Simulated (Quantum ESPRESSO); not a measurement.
# H-GeGe-H chair, 1 layer: a series in biaxial strain, part 5 of 7

Aim: how the results for H-GeGe-H chair, 1 layer change with biaxial strain.

Quantum ESPRESSO 7.5; plane-wave DFT, PBE, GBRV ultrasoft pseudopotentials.

So far. Step 3 (Relaxing the ions, -4 %): The relaxation lowers the energy by 5 meV an atom. Step 6 (Bands along a path, -4 %): Along this path the valence top lies at Γ and the conduction bottom at Γ.

### Step 7. Relaxing the ions, -3 %

m1.relax.in reads:

```
&control
  prefix = 'm1.relax'
  outdir = './out'
  pseudo_dir = './pseudo'
  nstep = 40
  forc_conv_thr = 0.0003
  calculation = 'relax'
  tstress = .true.
/
&system
  ibrav = 0
  nat = 4
  ntyp = 2
  ecutwfc = 50
  ecutrho = 250
  occupations = 'smearing'
  smearing = 'fd'
  degauss = 0.002
/
&electrons
  conv_thr = 1e-09
  mixing_beta = 0.4
  electron_maxstep = 120
  mixing_mode = 'plain'
/
&ions
/
ATOMIC_SPECIES
  H   1.0080  h_pbe_v1.4.uspp.F.UPF
  Ge  72.6300  ge_pbe_v1.4.uspp.F.UPF
CELL_PARAMETERS angstrom
  3.94406394294000 0.00000000000000 0.00000000000000
  -1.97203197147000 3.41565956925000 0.00000000000000
  0.00000000000000 0.00000000000000 18.82000000000000
ATOMIC_POSITIONS crystal
  H   0.666666666700 0.333333333300 0.398011510800
  Ge  0.666666666700 0.333333333300 0.480455740500
  Ge  0.333333333300 0.666666666700 0.519544259500
  H   0.333333333300 0.666666666700 0.601988489200
K_POINTS automatic
  12 12 1 0 0 0
```

Run with:

```sh
$ OMP_NUM_THREADS=1 mpirun -n 4 pw.x -nk 4 -in m1.relax.in > m1.relax.out
```

What it wrote:

```text
[banner, memory and clock lines left out]
Program PWSCF v.7.5 starts
[...]
Message from routine setup:
[...]
number of electrons       =        30.00
     number of Kohn-Sham states=           19
     kinetic-energy cutoff     =      50.0000  Ry
     charge density cutoff     =     250.0000  Ry
[...]
number of k points=    19  Fermi-Dirac smearing, width (Ry)=  0.0020
[...]
Dense  grid:   114305 G-vectors     FFT dimensions: (  40,  40, 180)
[...]
negative rho (up, down):  2.042E-04 0.000E+00
     Starting wfcs are   20 randomized atomic wfcs
[...]
negative rho (up, down):  2.817E-04 0.000E+00
[...]
estimated scf accuracy    <       0.13321081 Ry
[...]
negative rho (up, down):  3.663E-04 0.000E+00
[...]
estimated scf accuracy    <       0.03390307 Ry
[...]
negative rho (up, down):  3.842E-04 0.000E+00
[...]
estimated scf accuracy    <       0.00034283 Ry
[...]
negative rho (up, down):  3.976E-04 0.000E+00
[...]
estimated scf accuracy    <       0.00006299 Ry
[...]
negative rho (up, down):  4.051E-04 0.000E+00
[...]
estimated scf accuracy    <       0.00000334 Ry
[...]
negative rho (up, down):  4.102E-04 0.000E+00
[...]
estimated scf accuracy    <       0.00000079 Ry
[...]
negative rho (up, down):  4.136E-04 0.000E+00
[...]
estimated scf accuracy    <       0.00000010 Ry
[...]
negative rho (up, down):  4.157E-04 0.000E+00
[...]
estimated scf accuracy    <          7.7E-09 Ry
[...]
negative rho (up, down):  4.169E-04 0.000E+00
[...]
estimated scf accuracy    <          4.9E-09 Ry
[...]
negative rho (up, down):  4.189E-04 0.000E+00
[...]
the Fermi energy is    -1.8750 ev
!    total energy              =    -429.60083526 Ry
     estimated scf accuracy    <          4.1E-10 Ry
     smearing contrib. (-TS)   =      -0.00000000 Ry
     internal energy E=F+TS    =    -429.60083526 Ry
[...]
one-electron contribution =   -1313.27197667 Ry
     hartree contribution      =     672.49896429 Ry
     xc contribution           =    -118.01589059 Ry
     ewald contribution        =     329.18806771 Ry
     convergence has been achieved in  10 iterations
     negative rho (up, down):  4.189E-04 0.000E+00
[...]
Total force =     0.021671     Total SCF correction =     0.000123
[...]
negative rho (up, down):  4.189E-04 0.000E+00
[...]
negative rho (up, down):  4.154E-04 0.000E+00
[...]
negative rho (up, down):  4.165E-04 0.000E+00
[...]
estimated scf accuracy    <       0.00001664 Ry
[...]
negative rho (up, down):  4.175E-04 0.000E+00
[...]
estimated scf accuracy    <       0.00000395 Ry
[...]
negative rho (up, down):  4.180E-04 0.000E+00
[...]
estimated scf accuracy    <       0.00000036 Ry
[...]
negative rho (up, down):  4.181E-04 0.000E+00
[...]
estimated scf accuracy    <       0.00000001 Ry
[...]
negative rho (up, down):  4.182E-04 0.000E+00
[...]
estimated scf accuracy    <          3.2E-09 Ry
[...]
negative rho (up, down):  4.185E-04 0.000E+00
[...]
the Fermi energy is    -1.5728 ev
!    total energy              =    -429.60116461 Ry
     estimated scf accuracy    <          9.9E-11 Ry
     smearing contrib. (-TS)   =      -0.00000000 Ry
     internal energy E=F+TS    =    -429.60116461 Ry
[...]
one-electron contribution =   -1312.03398653 Ry
     hartree contribution      =     671.91102518 Ry
     xc contribution           =    -118.01763060 Ry
     ewald contribution        =     328.53942734 Ry
     convergence has been achieved in   6 iterations
     negative rho (up, down):  4.185E-04 0.000E+00
[...]
Total force =     0.010549     Total SCF correction =     0.000080
[...]
negative rho (up, down):  4.185E-04 0.000E+00
[...]
negative rho (up, down):  4.144E-04 0.000E+00
[...]
negative rho (up, down):  4.156E-04 0.000E+00
[...]
estimated scf accuracy    <       0.00001391 Ry
[...]
negative rho (up, down):  4.167E-04 0.000E+00
[...]
estimated scf accuracy    <       0.00000350 Ry
[...]
negative rho (up, down):  4.171E-04 0.000E+00
[...]
estimated scf accuracy    <       0.00000016 Ry
[...]
negative rho (up, down):  4.173E-04 0.000E+00
[...]
estimated scf accuracy    <       0.00000002 Ry
[...]
negative rho (up, down):  4.174E-04 0.000E+00
[...]
estimated scf accuracy    <          1.8E-09 Ry
[...]
negative rho (up, down):  4.175E-04 0.000E+00
[...]
estimated scf accuracy    <          1.1E-10 Ry
[...]
negative rho (up, down):  4.176E-04 0.000E+00
[...]
the Fermi energy is    -1.5287 ev
!    total energy              =    -429.60131543 Ry
     estimated scf accuracy    <          7.6E-12 Ry
     smearing contrib. (-TS)   =      -0.00000000 Ry
     internal energy E=F+TS    =    -429.60131543 Ry
[...]
one-electron contribution =   -1310.66805847 Ry
     hartree contribution      =     671.25113858 Ry
     xc contribution           =    -118.01627094 Ry
     ewald contribution        =     327.83187540 Ry
     convergence has been achieved in   7 iterations
     negative rho (up, down):  4.176E-04 0.000E+00
[...]
Total force =     0.008351     Total SCF correction =     0.000012
[...]
negative rho (up, down):  4.176E-04 0.000E+00
[...]
negative rho (up, down):  4.141E-04 0.000E+00
[...]
negative rho (up, down):  4.148E-04 0.000E+00
[...]
estimated scf accuracy    <       0.00001353 Ry
[...]
negative rho (up, down):  4.158E-04 0.000E+00
[...]
estimated scf accuracy    <       0.00000332 Ry
[...]
negative rho (up, down):  4.161E-04 0.000E+00
[...]
estimated scf accuracy    <       0.00000008 Ry
[...]
negative rho (up, down):  4.162E-04 0.000E+00
[...]
estimated scf accuracy    <          7.3E-09 Ry
[...]
negative rho (up, down):  4.163E-04 0.000E+00
[...]
estimated scf accuracy    <          6.6E-10 Ry
[...]
negative rho (up, down):  4.163E-04 0.000E+00
[...]
estimated scf accuracy    <          5.5E-11 Ry
[...]
negative rho (up, down):  4.164E-04 0.000E+00
[...]
the Fermi energy is    -1.5018 ev
!    total energy              =    -429.60141900 Ry
     estimated scf accuracy    <          8.4E-12 Ry
     smearing contrib. (-TS)   =      -0.00000000 Ry
     internal energy E=F+TS    =    -429.60141900 Ry
[...]
one-electron contribution =   -1309.48420466 Ry
     hartree contribution      =     670.67059418 Ry
     xc contribution           =    -118.01240422 Ry
     ewald contribution        =     327.22459569 Ry
     convergence has been achieved in   7 iterations
     negative rho (up, down):  4.164E-04 0.000E+00
[...]
Total force =     0.008164     Total SCF correction =     0.000027
[...]
negative rho (up, down):  4.164E-04 0.000E+00
[...]
negative rho (up, down):  4.134E-04 0.000E+00
[...]
negative rho (up, down):  4.139E-04 0.000E+00
[...]
estimated scf accuracy    <       0.00001261 Ry
[...]
negative rho (up, down):  4.146E-04 0.000E+00
[...]
estimated scf accuracy    <       0.00000301 Ry
[...]
negative rho (up, down):  4.148E-04 0.000E+00
[...]
estimated scf accuracy    <       0.00000007 Ry
[...]
negative rho (up, down):  4.150E-04 0.000E+00
[...]
estimated scf accuracy    <       0.00000001 Ry
[...]
negative rho (up, down):  4.150E-04 0.000E+00
[...]
estimated scf accuracy    <          3.8E-10 Ry
[...]
negative rho (up, down):  4.150E-04 0.000E+00
[...]
estimated scf accuracy    <          6.6E-11 Ry
[...]
negative rho (up, down):  4.150E-04 0.000E+00
[...]
the Fermi energy is    -1.4874 ev
!    total energy              =    -429.60149463 Ry
     estimated scf accuracy    <          1.6E-12 Ry
     smearing contrib. (-TS)   =      -0.00000000 Ry
     internal energy E=F+TS    =    -429.60149463 Ry
[...]
one-electron contribution =   -1308.55921342 Ry
     hartree contribution      =     670.21194440 Ry
     xc contribution           =    -118.00778959 Ry
     ewald contribution        =     326.75356397 Ry
     convergence has been achieved in   7 iterations
     negative rho (up, down):  4.150E-04 0.000E+00
[...]
Total force =     0.005843     Total SCF correction =     0.000008
[...]
negative rho (up, down):  4.150E-04 0.000E+00
[...]
negative rho (up, down):  4.125E-04 0.000E+00
[...]
negative rho (up, down):  4.128E-04 0.000E+00
[...]
estimated scf accuracy    <       0.00001288 Ry
[...]
negative rho (up, down):  4.134E-04 0.000E+00
[...]
estimated scf accuracy    <       0.00000298 Ry
[...]
negative rho (up, down):  4.136E-04 0.000E+00
[...]
estimated scf accuracy    <       0.00000008 Ry
[...]
negative rho (up, down):  4.137E-04 0.000E+00
[...]
estimated scf accuracy    <       0.00000002 Ry
[...]
negative rho (up, down):  4.137E-04 0.000E+00
[...]
estimated scf accuracy    <          4.7E-10 Ry
[...]
negative rho (up, down):  4.137E-04 0.000E+00
[...]
estimated scf accuracy    <          6.1E-11 Ry
[...]
negative rho (up, down):  4.137E-04 0.000E+00
[...]
the Fermi energy is    -1.4825 ev
!    total energy              =    -429.60153152 Ry
     estimated scf accuracy    <          7.9E-12 Ry
     smearing contrib. (-TS)   =      -0.00000000 Ry
     internal energy E=F+TS    =    -429.60153152 Ry
[...]
one-electron contribution =   -1307.84293215 Ry
     hartree contribution      =     669.85202105 Ry
     xc contribution           =    -118.00271207 Ry
     ewald contribution        =     326.39209165 Ry
     convergence has been achieved in   7 iterations
     negative rho (up, down):  4.137E-04 0.000E+00
[...]
Total force =     0.001380     Total SCF correction =     0.000012
[...]
negative rho (up, down):  4.137E-04 0.000E+00
[...]
negative rho (up, down):  4.137E-04 0.000E+00
[...]
negative rho (up, down):  4.137E-04 0.000E+00
[...]
estimated scf accuracy    <       0.00000009 Ry
[...]
negative rho (up, down):  4.137E-04 0.000E+00
[...]
estimated scf accuracy    <       0.00000002 Ry
[...]
negative rho (up, down):  4.137E-04 0.000E+00
[...]
estimated scf accuracy    <          2.0E-09 Ry
[...]
negative rho (up, down):  4.137E-04 0.000E+00
[...]
estimated scf accuracy    <          7.4E-11 Ry
[...]
negative rho (up, down):  4.137E-04 0.000E+00
[...]
the Fermi energy is    -1.4860 ev
!    total energy              =    -429.60153274 Ry
     estimated scf accuracy    <          8.5E-12 Ry
     smearing contrib. (-TS)   =      -0.00000000 Ry
     internal energy E=F+TS    =    -429.60153274 Ry
[...]
one-electron contribution =   -1307.90133090 Ry
     hartree contribution      =     669.87914671 Ry
     xc contribution           =    -118.00241526 Ry
     ewald contribution        =     326.42306671 Ry
     convergence has been achieved in   5 iterations
     negative rho (up, down):  4.137E-04 0.000E+00
[...]
Total force =     0.000292     Total SCF correction =     0.000009
[...]
negative rho (up, down):  4.137E-04 0.000E+00
[...]
```

Wall time 2.1 min (4 MPI ranks of Arm Neoverse V1, shared host); peak memory 0.78 GiB; 8.4 min of CPU time.

Step by step:

| step | energy less that of the first step (eV) | largest force (eV/Å) |
| --- | --- | --- |
| 1 | 0.0000 | 0.3932 |
| 2 | -0.0045 | 0.1669 |
| 3 | -0.0065 | 0.1517 |
| 4 | -0.0079 | 0.1368 |
| 5 | -0.0090 | 0.0867 |
| 6 | -0.0095 | 0.0218 |
| 7 | -0.0095 | 0.0051 |

The atoms that moved most (Å):

| atom | dx | dy | dz | length |
| --- | --- | --- | --- | --- |
| Ge2 | 0.000 | 0.000 | -0.026 | 0.026 |
| Ge3 | 0.000 | 0.000 | 0.026 | 0.026 |
| H4 | 0.000 | 0.000 | 0.022 | 0.022 |
| H1 | 0.000 | 0.000 | -0.022 | 0.022 |

Final coordinates:

```cif
data_structure
_symmetry_space_group_name_H-M 'P 1'
_symmetry_Int_Tables_number 1
_cell_length_a 3.9441
_cell_length_b 3.9441
_cell_length_c 18.8200
_cell_angle_alpha 90.000
_cell_angle_beta 90.000
_cell_angle_gamma 120.000
_cell_volume 253.54
loop_
_atom_site_label
_atom_site_type_symbol
_atom_site_fract_x
_atom_site_fract_y
_atom_site_fract_z
_atom_site_occupancy
H1 H 0.66667 0.33333 0.39684 1
Ge2 Ge 0.66667 0.33333 0.47909 1
Ge3 Ge 0.33333 0.66667 0.52091 1
H4 H 0.33333 0.66667 0.60316 1
```

The relaxation lowers the energy by 2 meV an atom.

This step gave:

* free energy: -5845.0266 eV
* Fermi energy: -1.486 eV

### Step 8. Ground state, -3 %

m1.scf.in reads:

```
&control
  prefix = 'm1.scf'
  outdir = './out'
  pseudo_dir = './pseudo'
  calculation = 'scf'
  tprnfor = .true.
/
&system
  ibrav = 0
  nat = 4
  ntyp = 2
  ecutwfc = 40
  ecutrho = 200
  occupations = 'smearing'
  smearing = 'fd'
  degauss = 0.002
  nbnd = 19
/
&electrons
  conv_thr = 1e-09
  mixing_beta = 0.4
  electron_maxstep = 120
  mixing_mode = 'plain'
/
ATOMIC_SPECIES
  H   1.0080  h_pbe_v1.4.uspp.F.UPF
  Ge  72.6300  ge_pbe_v1.4.uspp.F.UPF
CELL_PARAMETERS angstrom
  3.94406394294000 0.00000000000000 0.00000000000000
  -1.97203197147000 3.41565956925000 0.00000000000000
  0.00000000000000 0.00000000000000 18.82000000000000
ATOMIC_POSITIONS crystal
  H   0.666666666700 0.333333333300 0.396841294600
  Ge  0.666666666700 0.333333333300 0.479086756000
  Ge  0.333333333300 0.666666666700 0.520913244000
  H   0.333333333300 0.666666666700 0.603158705400
K_POINTS automatic
  12 12 1 0 0 0
```

Run with:

```sh
$ OMP_NUM_THREADS=1 mpirun -n 4 pw.x -nk 4 -in m1.scf.in > m1.scf.out
```

What it wrote:

```text
[banner, memory and clock lines left out]
Program PWSCF v.7.5 starts
[...]
Message from routine setup:
[...]
number of electrons       =        30.00
     number of Kohn-Sham states=           19
     kinetic-energy cutoff     =      40.0000  Ry
     charge density cutoff     =     200.0000  Ry
[...]
number of k points=    19  Fermi-Dirac smearing, width (Ry)=  0.0020
[...]
Dense  grid:    81701 G-vectors     FFT dimensions: (  36,  36, 162)
[...]
negative rho (up, down):  3.031E-04 0.000E+00
     Starting wfcs are   20 randomized atomic wfcs
[...]
negative rho (up, down):  1.834E-04 0.000E+00
[...]
estimated scf accuracy    <       0.13173405 Ry
[...]
negative rho (up, down):  2.447E-04 0.000E+00
[...]
estimated scf accuracy    <       0.03386527 Ry
[...]
negative rho (up, down):  1.880E-04 0.000E+00
[...]
estimated scf accuracy    <       0.00030994 Ry
[...]
negative rho (up, down):  1.782E-04 0.000E+00
[...]
estimated scf accuracy    <       0.00006075 Ry
[...]
negative rho (up, down):  1.668E-04 0.000E+00
[...]
estimated scf accuracy    <       0.00000316 Ry
[...]
negative rho (up, down):  1.658E-04 0.000E+00
[...]
estimated scf accuracy    <       0.00000073 Ry
[...]
negative rho (up, down):  1.669E-04 0.000E+00
[...]
estimated scf accuracy    <       0.00000009 Ry
[...]
negative rho (up, down):  1.684E-04 0.000E+00
[...]
estimated scf accuracy    <          7.2E-09 Ry
[...]
negative rho (up, down):  1.695E-04 0.000E+00
[...]
estimated scf accuracy    <          4.7E-09 Ry
[...]
negative rho (up, down):  1.715E-04 0.000E+00
[...]
the Fermi energy is    -1.4849 ev
!    total energy              =    -429.60072857 Ry
     estimated scf accuracy    <          4.1E-10 Ry
     smearing contrib. (-TS)   =      -0.00000000 Ry
     internal energy E=F+TS    =    -429.60072857 Ry
[...]
one-electron contribution =   -1307.90283786 Ry
     hartree contribution      =     669.88251236 Ry
     xc contribution           =    -118.00346974 Ry
     ewald contribution        =     326.42306667 Ry
     convergence has been achieved in  10 iterations
     negative rho (up, down):  1.715E-04 0.000E+00
[...]
Total force =     0.000171     Total SCF correction =     0.000121
[...]
```

Elapsed: 16 s, on 4 MPI ranks; peak memory 0.44 GiB; 62 s of CPU time.

Numbers from this step:

```
free energy                          : -5845.0157 eV
Fermi energy                         : -1.485 eV
valence top, on the run's zero       : -2.249 eV
conduction bottom, on the run's zero : -0.7542 eV
gap by band count                    : 1.495 eV
```

(Part 5 of 7 ends here.)

[Logs are printed without paths, hosts, clocks, repeated set-up lines and the standing remarks that a program may print on its own settings, such as how far it seeks lower states.]

[Hosts, paths, dates, database ids (printed as entryN), source tags and the programs' standing remarks are cut or masked in the printed files.]

[Maps of the electrostatic potential energy from the unnamed code leave out the sawtooth potential of an applied field or a dipole correction, so their vacuum need not be flat; planar profiles and work functions include it.]
